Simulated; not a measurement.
## Quasi-harmonic thermodynamics of SnSe2 (P-3m1)

How much does SnSe2 expand with temperature?

Program: an electronic-structure code. Level of theory: DFT LDA, scalar-relativistic, plane waves, PAW; PAW set soft_1. Results are calculated unless marked as measured.

## (1) Starting point

It takes space group P-3m1 (No. 164, trigonal). The conventional cell has a = 3.811 Å, b = 3.811 Å, c = 6.136 Å, α = 90.00°, β = 90.00°, γ = 120.00°. Nearest to Sn lie 6 Se at 2.68 Å. Nearest to Se lie 3 Sn at 2.68 Å. Farther neighbours and most contacts between anions are not listed.

## (2) A first coarse run

Before spending time, one coarse run tells the gap and the pressure of the starting cell.

Contents of input.yaml:

```yaml
crystal:
  lattice:
    - [3.811, 0.0, 0.0]
    - [-1.9055, 3.3004228138, 0.0]
    - [0.0, 0.0, 6.136]
  atoms:
    - { symbol: Sn, position: [0.0, 0.0, 0.0] }
    - { symbol: Se, position: [0.3333333333, 0.6666666667, 0.249] }
    - { symbol: Se, position: [0.6666666667, 0.3333333333, 0.751] }
kpoints:
  mp_grid: { grid: [6, 6, 4] }
hamiltonian:
  xc: lda
  pseudopotentials: { kind: paw, paw: { folder: soft_1 }, xc_functional: pbe }
scf:
  occupations: { method: gaussian, width: 0.1 }
  lower_state_search: "off"
output:
  forces: true
  stress: true
  eigenvalues: true
```

On the command line:

```
$ dft run input.yaml --threads 18 --pin off --max-ram 92160MiB --backend cuda --events-out ev --progress --plain --runs-dir out --max-vram 78GiB
```

Numbers of over 12 decimals in the logs are rounded to 6 here.

The log of the run:

```text
Engine: dft, aarch64-unknown-linux-gnu
Pseudopotentials: kind: paw
Pseudopotential: Sn, paw, valence charge 14, recommended cutoff 420 eV (normal), soft_1/Sn.paw
Pseudopotential: Se, paw, valence charge 16, recommended cutoff 420 eV (normal), soft_1/Se.paw
Functional definition: SPW92
  exchange = slater_x
  correlation = pw_c
device memory: the entry about to start is reckoned to put 1.1 GiB on a device that reports 101.4 GiB free (of which the cap on the GPU budget leaves the run 78.0 GiB)
GPU FFT provider: cuFFT
GPU libraries: cuBLAS 13.8.1, cuFFT 12.4.0, cuSOLVER 12.3.2
GPU matrix products: emulated (plane waves: as basis.precision tells), large ones in fixed point in workspaces of 1.00 GiB
Crystal: 3 atoms, lattice volume = 77.178 Å³
Basis set: ecut = 420 eV, 1485 PW (Γ)
Bands: 28, of which v1, the nominal top of the filled ones, is band 23 counted from 1 (22 counted from 0)
Symmetry: 12 space group operations
Space group: P-3m1 (ITA 164), of the structure as read, at distance tolerance 4.3e-5 Å
k-points: 24 of 144
Non-local potential: Sn, projectors of the file, l = 0: 2, l = 1: 2, l = 2: 2, l = 3: 1
Non-local potential: Se, projectors of the file, l = 0: 2, l = 1: 2, l = 2: 3, l = 3: 1
PAW form: soft (Blöchl's): semilocal exchange-correlation on the pseudo side does not see the compensation charge
PAW frozen core: Sn, regenerated for the run's functional, and the local potential with it (the file was generated under x = pbe(κ = 0.804, μ = 0.219515), c = pbe(β = 0.066725))
PAW frozen core: Se, regenerated for the run's functional, and the local potential with it (the file was generated under x = pbe(κ = 0.804, μ = 0.219515), c = pbe(β = 0.066725))
PAW one-centre angular grid: Sn, 590 points (default); XC on 64 Gauss nodes
PAW one-centre angular grid: Se, 590 points (default); XC on 64 Gauss nodes
Initial density: superposition of atomic densities (chi_scale 0.1, normalization cell, long waves kept (reshape's long-wave potential 0.09 eV rms))
Initial wavefunctions: pseudopotential atomic-orbital guess
GPU buffer pool allocated for 32805 grid points (all kernels)
GPU transforms: local potential and band sums: pruned to the plane-wave sphere, on 25×25×45
Functional: x = slater, c = lda
SCF iter   1: F=—  HF=-16647.483589 eV  |F-HF|=—  |Δ(HF+E_count)|=         —  Δρ=3.09e-2  dr2=1.50e0  ethr=3.10e-3  ⟨swp⟩=6.6  Hψ=3047  notcnv=0
preconditioner: auto → Resta (q_TF=auto, 2.503 Å⁻¹)  ε∞=3.9  [insulator: Δε(μ)=0.535 eV  Ē_g=9.999 eV  σ=0.100 eV  W_gap=1.00  n_scr=22 (ndim 8)  ℏωp=16.9 eV  f_vac=0.045  D(μ)=0.00/eV (n_scr^D=0)  ε∞_Penn≈3.9]
SCF iter   2: F=—  HF=-16647.127988 eV  |F-HF|=—  |Δ(HF+E_count)|=   3.56e-1  Δρ=1.54e-2  dr2=2.27e-1  ethr=3.10e-3  ⟨swp⟩=2.3  Hψ=1004  notcnv=0
SCF iter   3: F=—  HF=-16647.059137 eV  |F-HF|=—  |Δ(HF+E_count)|=   6.89e-2  Δρ=4.24e-3  dr2=1.23e-2  ethr=4.94e-4  ⟨swp⟩=2.1  Hψ=894  notcnv=0
SCF iter   4: F=—  HF=-16647.056218 eV  |F-HF|=—  |Δ(HF+E_count)|=   2.92e-3  Δρ=8.78e-4  dr2=8.95e-4  ethr=2.68e-5  ⟨swp⟩=2.0  Hψ=1341  notcnv=0
SCF iter   5: F=—  HF=-16647.055926 eV  |F-HF|=—  |Δ(HF+E_count)|=   2.92e-4  Δρ=4.04e-4  dr2=1.17e-4  ethr=1.95e-6  ⟨swp⟩=2.0  Hψ=1224  notcnv=0
SCF iter   6: F=—  HF=-16647.056001 eV  |F-HF|=—  |Δ(HF+E_count)|=   7.44e-5  Δρ=9.85e-5  dr2=8.27e-6  ethr=2.55e-7  ⟨swp⟩=2.8  Hψ=1242  notcnv=0
SCF iter   7: F=—  HF=-16647.056054 eV  |F-HF|=—  |Δ(HF+E_count)|=   5.34e-5  Δρ=2.61e-5  dr2=4.68e-7  ethr=1.80e-8  ⟨swp⟩=2.1  Hψ=1183  notcnv=0
SCF iter   8: F=-16647.056055 eV  HF=-16647.056055 eV  |F-HF|=9.23e-9  |Δ(HF+E_count)|=   4.53e-7  Δρ=4.33e-6  dr2=3.12e-8  ethr=2.17e-10  ⟨swp⟩=6.2  Hψ=3027  notcnv=0
SCF 1 converged in 8 iterations: F = -16647.056055 eV  dr2 = 3.12e-8
  greatest PAW one-centre occupation: 1.000 electrons in one spin orbital (limit 2), on the Se atom at site 2 (counted from 0), in its partial waves of l = 2
SCF converged after 8 iterations
Free energy (F): -16647.056055 eV
Harris-Foulkes:  -16647.056055 eV  (|F-HF|=9.23e-9)
Internal energy: -16647.056055 eV  (E = F + TS)
E sigma→0 (E₀):  -16647.056055 eV
Entropy (-TS):   -0.000000 eV (-0.000 meV/atom)
Fermi energy:    7.910898 eV
--- Per-component energies (eV) ---
  E_band       = -885.988311
  E_kinetic    = 393.672933
  E_local      = -6732.550082  (includes V_loc(G=0)·N_el)
  E_nonlocal   = -550.977922
  E_hartree    = 3491.913016
  E_xc         = -294.727904
  E_vxc        = -262.668391  (∫ρ·V_xc dr)
  E_paw        = -8319.050585  (= ΣΔE_a)
  E_vpaw       = -717.286590  (= ΣTr[D̂ρ^β])
  E_aug_tail   = -0.000499  (compensation charges beyond the density's cutoff)
  E_ewald      = -4640.194622
  E_core_change = 4.859611  (= ΣΔE_core)
  E_smearing   = -0.000000  (= −TS)
  E_closure    = -0.000000  (closes the sum)
  Σ components = -16647.056055   (vs F -16647.056055, Δ=0.00e0)
--- Forces (eV/Å), atoms counted from 1 ---
  atom   1  Sn     0.00000000     0.00000000     0.00000000
  atom   2  Se     0.00000000     0.00000000     0.46442127
  atom   3  Se    -0.00000000    -0.00000000    -0.46442127
  max |Σ_I F_I| component: 5.55e-17 eV/Å
--- Stress (GPa, compression-positive) ---
        0.289768       0.000000      -0.000000
       -0.000000       0.289768      -0.000000
       -0.000000       0.000000       1.805256
  P = ⅓ Tr σ = 0.7949 GPa (7.949 kbar)
--- Band table (eV; the first three rows and the last of 24) ---
  k-point 0: bands = [... 19 lower, 6.8763, 7.2034, 7.2034, 7.5752, 8.4537, 10.3788, 12.1233, 12.1233, ... 1 higher]
  k-point 1: bands = [... 19 lower, 6.8240, 6.8240, 7.2883, 7.2883, 9.3722, 10.3811, 11.9832, 11.9832, ... 1 higher]
  k-point 2: bands = [... 19 lower, 6.7862, 6.7862, 7.3597, 7.3597, 9.8967, 10.3348, 11.8503, 11.8503, ... 1 higher]
  k-point 23: bands = [... 19 lower, 3.3377, 3.8274, 7.2174, 7.2174, 10.0254, 12.1845, 12.1845, 13.6827, ... 1 higher]
```

Run time: 1.2 s. Hardware: 1 × NVIDIA GB200 with 18 threads of Arm Neoverse V2, shared host; peak memory 1.1 GiB.

This step gave:

| Quantity | Value |
| --- | --- |
| pressure | 0.7949 GPa |
| volume per atom | 25.73 Å³/atom |
| gap on the k-mesh | 0.6887 eV |

Force by atom:

```csv
atom,x (eV/Å),y (eV/Å),z (eV/Å),size
Sn1,0.000,0.000,0.000,0.000
Se2,0.000,0.000,0.464,0.464
Se3,0.000,0.000,-0.464,0.464
```

The start is under 0.79 GPa at this level and looks like an insulator or semiconductor on this mesh.

## (3) Relaxation

The vibrations must be taken about the equilibrium of this functional, not about the starting cell, so the structure is relaxed.

input.yaml, the sections that differ from step 2:

```yaml
kpoints:
  mp_grid: { grid: [9, 9, 6] }
scf:
  occupations: { method: gaussian, width: 0.02 }
  lower_state_search: "off"
relax:
  adjacent_minimum: "off"
  f_tol: 0.005
  max_steps: 80
  cell: { stress_tol: 0.05 }
# crystal, hamiltonian, output: as in step 2
```

The log of the run:

```text
[...]
Crystal: 3 atoms, lattice volume = 77.178 Å³
Basis set: ecut = 420 eV, 1485 PW (Γ)
Bands: 28, of which v1, the nominal top of the filled ones, is band 23 counted from 1 (22 counted from 0)
Symmetry: 12 space group operations
[...]
k-points: 62 of 486
[...]
SCF iter   1: F=—  HF=-16647.495996 eV  |F-HF|=—  |Δ(HF+E_count)|=         —  Δρ=3.08e-2  dr2=1.51e0  ethr=3.10e-3  ⟨swp⟩=7.5  Hψ=8234  notcnv=0
[...]
SCF iter   2: F=—  HF=-16647.139276 eV  |F-HF|=—  |Δ(HF+E_count)|=   3.57e-1  Δρ=1.53e-2  dr2=2.25e-1  ethr=3.10e-3  ⟨swp⟩=2.0  Hψ=2504  notcnv=0  defer=62
[...]
SCF iter   8: F=-16647.067638 eV  HF=-16647.067638 eV  |F-HF|=1.14e-8  |Δ(HF+E_count)|=   4.52e-7  Δρ=4.16e-6  dr2=2.77e-8  ethr=2.17e-10  ⟨swp⟩=11.0  Hψ=8468  notcnv=0
SCF 1 converged in 8 iterations: F = -16647.067638 eV  dr2 = 2.77e-8
[...]
relax step   1: F+E_penalty+E_count = -16647.06763849 eV  Δ(F+E_penalty+E_count) = +0.000e0 eV  max|allowed force component| = 4.740e-1 eV/Å  Δτ_max = 0.0000 Å  P = +0.758 GPa  Ω = 77.178 Å³  (8 SCF iters, dr2 threshold 1.00e-7 eV, accepted)
[...]
Crystal: 3 atoms, lattice volume = 73.139 Å³
Basis set: ecut = 420 eV, 1389 PW (Γ)
[...]
iter 1 solved again at ethr=3.79e-4 eV; its pass at ethr=3.10e-3 eV (dr2=1.74e-1 eV) is discarded
[...]
SCF iter   2: F=—  HF=-16646.985566 eV  |F-HF|=—  |Δ(HF+E_count)|=   4.83e-2  Δρ=5.64e-3  dr2=1.76e-2  ethr=3.79e-4  ⟨swp⟩=3.0  Hψ=2402  notcnv=0
[...]
SCF iter   6: F=-16646.980643 eV  HF=-16646.980643 eV  |F-HF|=1.06e-7  |Δ(HF+E_count)|=   6.67e-6  Δρ=2.06e-5  dr2=1.14e-7  ethr=6.52e-10  ⟨swp⟩=5.0  Hψ=11134  notcnv=0
SCF 2 converged in 6 iterations: F = -16646.980643 eV  dr2 = 1.14e-7
relax step   2: F+E_penalty+E_count = -16646.98064261 eV  Δ(F+E_penalty+E_count) = +8.700e-2 eV  max|allowed force component| = 8.592e-1 eV/Å  Δτ_max = 0.1944 Å  P = -1.999 GPa  Ω = 73.139 Å³  energy of the carried Pulay correction = +4.403e-4 eV  (6 SCF iters, dr2 threshold 3.00e-7 eV, rejected (line search))
[...]
Crystal: 3 atoms, lattice volume = 74.596 Å³
[...]
SCF 3 converged in 10 iterations: F = -16647.101249 eV  dr2 = 4.45e-12
[...]
relax step   3: F+E_penalty+E_count = -16647.10124929 eV  Δ(F+E_penalty+E_count) = -3.361e-2 eV  max|allowed force component| = 4.950e-2 eV/Å  Δτ_max = 0.0941 Å  P = -0.258 GPa  Ω = 74.596 Å³  energy of the carried Pulay correction = +2.788e-4 eV  (10 SCF iters, accepted)
[...]
relax step   4: F+E_penalty+E_count = -16647.10310988 eV  Δ(F+E_penalty+E_count) = -1.861e-3 eV  max|allowed force component| = 1.069e-2 eV/Å  Δτ_max = 0.0106 Å  P = +0.036 GPa  Ω = 73.938 Å³  energy of the carried Pulay correction = +3.514e-4 eV  (5 SCF iters, dr2 threshold 3.00e-7 eV, accepted)
[...]
relax step   5: F+E_penalty+E_count = -16647.10367925 eV  Δ(F+E_penalty+E_count) = -5.694e-4 eV  max|allowed force component| = 7.851e-3 eV/Å  Δτ_max = 0.0080 Å  P = +0.089 GPa  Ω = 73.629 Å³  energy of the carried Pulay correction = +3.857e-4 eV  (5 SCF iters, dr2 threshold 1.33e-7 eV, accepted)
[...]
relax step   6: F+E_penalty+E_count = -16647.10369977 eV  Δ(F+E_penalty+E_count) = -2.053e-5 eV  max|allowed force component| = 3.366e-3 eV/Å  Δτ_max = 0.0003 Å  P = +0.023 GPa  Ω = 73.686 Å³  energy of the carried Pulay correction = +3.793e-4 eV  (4 SCF iters, dr2 threshold 2.53e-8 eV, accepted)
[...]
SCF iter   3: F=—  HF=-16647.103339 eV  |F-HF|=—  |Δ(HF+E_count)|=   1.12e-8  Δρ=6.20e-6  dr2=7.90e-9  ethr=2.01e-10  ⟨swp⟩=1.2  Hψ=1859  notcnv=0
[...]
SCF iter   5: F=-16647.103339 eV  HF=-16647.103339 eV  |F-HF|=1.09e-11  |Δ(HF+E_count)|=  1.46e-11  Δρ=2.15e-7  dr2=1.44e-11  ethr=1.00e-12  ⟨swp⟩=6.5  Hψ=8793  notcnv=0
SCF 7 converged in 5 iterations: F = -16647.103339 eV  dr2 = 1.44e-11
relax step   7: F+E_penalty+E_count = -16647.10333857 eV  Δ(F+E_penalty+E_count) = +3.612e-4 eV  max|allowed force component| = 3.465e-3 eV/Å  Δτ_max = 0.0000 Å  P = +0.022 GPa  Ω = 73.686 Å³  stress off target by 2.23e-2 GPa  SCF on the basis re-selected at this cell (its energy is not comparable with the rows above)  (5 SCF iters)
basis re-selected at this cell: Δ(F+E_penalty+E_count) = +3.612e-4 eV, ΔP = -0.001 GPa vs the last step (what re-selecting the basis moved, of the pressure what is left beyond the Pulay correction that the steps carried, after the strain that the cell walked since its last selection, with what the two solves' SCF thresholds leave and, on support functions, any second-order correction that the steps lacked; it is no measure of the basis error at this ecutwfc). The dense FFT grid was sized anew with the basis: this SCF ran on 27×27×40 points, the steps before it on 27×27×45, so part of this shift can come from that change (see relax.cell in the input reference). [rest of the remark cut]
SCF converged after 5 iterations
Free energy (F): -16647.103339 eV
[...]
Internal energy: -16647.103339 eV  (E = F + TS)
E sigma→0 (E₀):  -16647.103339 eV
Fermi energy:    8.610191 eV
[...]
--- Forces (eV/Å), atoms counted from 1 ---
  atom   1  Sn     0.00000000     0.00000000     0.00000000
  atom   2  Se    -0.00000000    -0.00000000     0.00346525
  atom   3  Se    -0.00000000     0.00000000    -0.00346525
  max |Σ_I F_I| component: 2.31e-18 eV/Å
--- Stress (GPa, compression-positive) ---
        0.022297       0.000000      -0.000000
       -0.000000       0.022297      -0.000000
       -0.000000      -0.000000       0.021961
  P = ⅓ Tr σ = 0.0222 GPa (0.222 kbar)
--- Band table (eV; the first three rows and the last of 62) ---
  k-point 0: bands = [... 19 lower, 7.6937, 7.8630, 7.8630, 8.4014, 9.0860, 11.2507, 12.9168, 12.9168, ... 1 higher]
  k-point 1: bands = [... 19 lower, 7.6145, 7.6145, 7.9706, 7.9706, 9.8175, 11.2590, 12.7984, 12.7984, ... 1 higher]
  k-point 2: bands = [... 19 lower, 7.5329, 7.5329, 8.1111, 8.1111, 10.5412, 11.2306, 12.5758, 12.5758, ... 1 higher]
  k-point 61: bands = [... 19 lower, 3.8821, 4.3615, 8.0834, 8.0834, 10.7395, 12.5430, 12.5430, 14.0496, ... 1 higher]
--- Relaxed structure (6 steps of the walk, 5 accepted, 1 SCFs on fresh bases) ---
  F+E_penalty+E_count = -16647.10333857 eV   max|allowed force component| = 3.465e-3 eV/Å   (the final SCF, on the basis selected at the relaxed cell)
  cell:  # Å, volume = 73.6863 Å³
    - [3.799707, 0, -2.0775073449282015e-17]
    - [-1.899853, 3.290643, 1.0387536724641006e-17]
    - [-3.3449449143329573e-17, 0, 5.893261]
  atoms:
    - { symbol: Sn, position: [0, 0, -1.8847495393055272e-19] }
    - { symbol: Se, position: [0.333333, 0.666667, 0.267429] }
    - { symbol: Se, position: [0.666667, 0.333333, 0.732571] }
```

Wall time 10 s (1 × NVIDIA GB200 with 18 threads); peak memory 1.1 GiB.

The steps of the relaxation:

```
step  energy less that of the first step (eV)  largest force component (eV/Å)  pressure (GPa)  volume (Å³)
   1                                   0.0000                          0.4740            0.76        77.18
   2                                   0.0870                          0.8592           -2.00        73.14
   3                                  -0.0336                          0.0495           -0.26        74.60
   4                                  -0.0355                          0.0107            0.04        73.94
   5                                  -0.0360                          0.0079            0.09        73.63
   6                                  -0.0361                          0.0034            0.02        73.69
  7*                                  -0.0357                          0.0035            0.02        73.69
```

Relaxation steps marked * repeat the geometry before them on a plane-wave basis chosen anew for their cell, so energy and pressure can jump there. Relaxation step 2 was tried and not accepted.

Forces are held to the 12 operations that the run works with; a distortion that breaks them can't arise in this run.

```csv
"conventional cell, symmetrised",before,after,change
a (Å),3.811,3.800,-0.3 %
b (Å),3.811,3.800,-0.3 %
c (Å),6.136,5.893,-4.0 %
volume (Å³/atom),25.73,24.56,-4.5 %
```

The atoms that moved most (Å, as changes of fractional coordinates times the final cell):

```csv
atom,dx,dy,dz,length
Se2,0.000,0.000,0.109,0.109
Se3,0.000,0.000,-0.109,0.109
```

Final coordinates:

```
Sn Se
1.0
     3.79971    0.00000    0.00000
    -1.89985    3.29064    0.00000
     0.00000    0.00000    5.89326
Sn Se
1 2
Direct
  0.00000 0.00000 0.00000
  0.33333 0.66667 0.26743
  0.66667 0.33333 0.73257
```

Numbers from this step:

| Property | Result |
| --- | --- |
| pressure | 0.02219 GPa |
| gap on the k-mesh | 0.2084 eV |
| volume per atom | 24.56 Å³/atom |

The relaxation ends with a largest force component of 0.0035 eV/Å and a pressure of 0.02 GPa.

## (4) A second relaxation

The relaxation is run once more from where the first one ended, as the script does after a large change of volume or of the gap, with mesh and occupations reviewed.

input.yaml, the sections that differ from step 3:

```yaml
crystal:
  lattice:
    - [3.7997069614, 0.0, 0.0]
    - [-1.8998534807, 3.2906427555, 0.0]
    - [0.0, 0.0, 5.8932614486]
  atoms:
    - { symbol: Sn, position: [0.0, 0.0, 0.0] }
    - { symbol: Se, position: [0.3333333333, 0.6666666667, 0.2674291802] }
    - { symbol: Se, position: [0.6666666667, 0.3333333333, 0.7325708198] }
kpoints:
  mp_grid: { grid: [12, 12, 6] }
scf:
  occupations: { method: gaussian, width: 0.01 }
  lower_state_search: "off"
# hamiltonian, output, relax: as in step 3
```

The log of the run:

```text
[...]
Crystal: 3 atoms, lattice volume = 73.686 Å³
Basis set: ecut = 420 eV, 1459 PW (Γ)
Bands: 28, of which v1, the nominal top of the filled ones, is band 23 counted from 1 (22 counted from 0)
Symmetry: 12 space group operations
[...]
k-points: 100 of 864
[...]
--- Relaxed structure (3 steps of the walk, 2 accepted, 1 SCFs on fresh bases) ---
[...]
cell:  # Å, volume = 73.6767 Å³
    - [3.799642, 0, 0]
    - [-1.899821, 3.290586, 0]
    - [-1.0964587671745614e-19, 0, 5.892699]
  atoms:
    - { symbol: Sn, position: [0, 0, 0] }
    - { symbol: Se, position: [0.333333, 0.666667, 0.267569] }
    - { symbol: Se, position: [0.666667, 0.333333, 0.732431] }
[key lines of the parts left out:]
SCF converged after 3 iterations
Free energy (F): -16647.104447 eV
Fermi energy:    8.629509 eV
P = ⅓ Tr σ = 0.0016 GPa (0.016 kbar)
```

Elapsed: 3 s, on 1 × NVIDIA GB200 with 18 threads; peak memory 1.1 GiB.

Little changed from the start: no atom moved by 0.005 Å and no cell edge by 0.1 %.

Numbers from this step:

```yaml
pressure: 0.001604 GPa
gap_on_the_k_mesh: 0.1685 eV
```

## (5) Relaxing to small residual forces and stress

The thresholds are tightened for a last relaxation ahead of the phonons, and where mesh or smearing change with them the cell follows.

input.yaml, the sections that differ from step 4:

```yaml
crystal:
  lattice:
    - [3.7996419896, 0.0, 0.0]
    - [-1.8998209948, 3.2905864883, 0.0]
    - [0.0, 0.0, 5.8926985223]
  atoms:
    - { symbol: Sn, position: [0.0, 0.0, 0.0] }
    - { symbol: Se, position: [0.3333333333, 0.6666666667, 0.2675692883] }
    - { symbol: Se, position: [0.6666666667, 0.3333333333, 0.7324307117] }
relax:
  adjacent_minimum: "off"
  f_tol: 0.001
  max_steps: 60
  cell: { stress_tol: 0.01 }
# kpoints, hamiltonian, scf, output: as in step 4
```

The log of the run:

```text
[...]
GPU FFT provider: cuFFT
GPU libraries: cuBLAS 13.8.1, cuFFT 12.4.0, cuSOLVER 12.3.2
[...]
Crystal: 3 atoms, lattice volume = 73.677 Å³
Basis set: ecut = 420 eV, 1459 PW (Γ)
Bands: 28, of which v1, the nominal top of the filled ones, is band 23 counted from 1 (22 counted from 0)
Symmetry: 12 space group operations
[...]
k-points: 100 of 864
[...]
--- Relaxed structure (1 steps of the walk, 1 accepted, 1 SCFs on fresh bases) ---
[...]
cell:  # Å, volume = 73.6767 Å³
    - [3.799642, 0.0, 0.0]
    - [-1.899821, 3.290586, 0.0]
    - [0.0, 0.0, 5.8926985223]
  atoms:
    - { symbol: Sn, position: [0.0, 0.0, 0.0] }
    - { symbol: Se, position: [0.333333, 0.666667, 0.267569] }
    - { symbol: Se, position: [0.666667, 0.333333, 0.732431] }
[key lines of the parts left out:]
SCF converged after 6 iterations
Free energy (F): -16647.104447 eV
Fermi energy:    8.629508 eV
P = ⅓ Tr σ = 0.0016 GPa (0.016 kbar)
```

The job ended after 1.9 s (1 × NVIDIA GB200 with 18 threads; peak memory 1.1 GiB).

Little changed from the start: no atom moved by 0.005 Å and no cell edge by 0.1 %.

The residual pressure is 0.0016 GPa, small enough for phonons.

[end of part 1 of 2]

[Logs are printed without paths, hosts, clocks, repeated set-up lines and the standing remarks that a program may print on its own settings, such as how far it seeks lower states.]

[Hosts, paths, dates, database ids (printed as entryN), source tags and the programs' standing remarks are cut or masked in the printed files.]

[A step with changed settings may run another functional than the one named; its input shows which.]
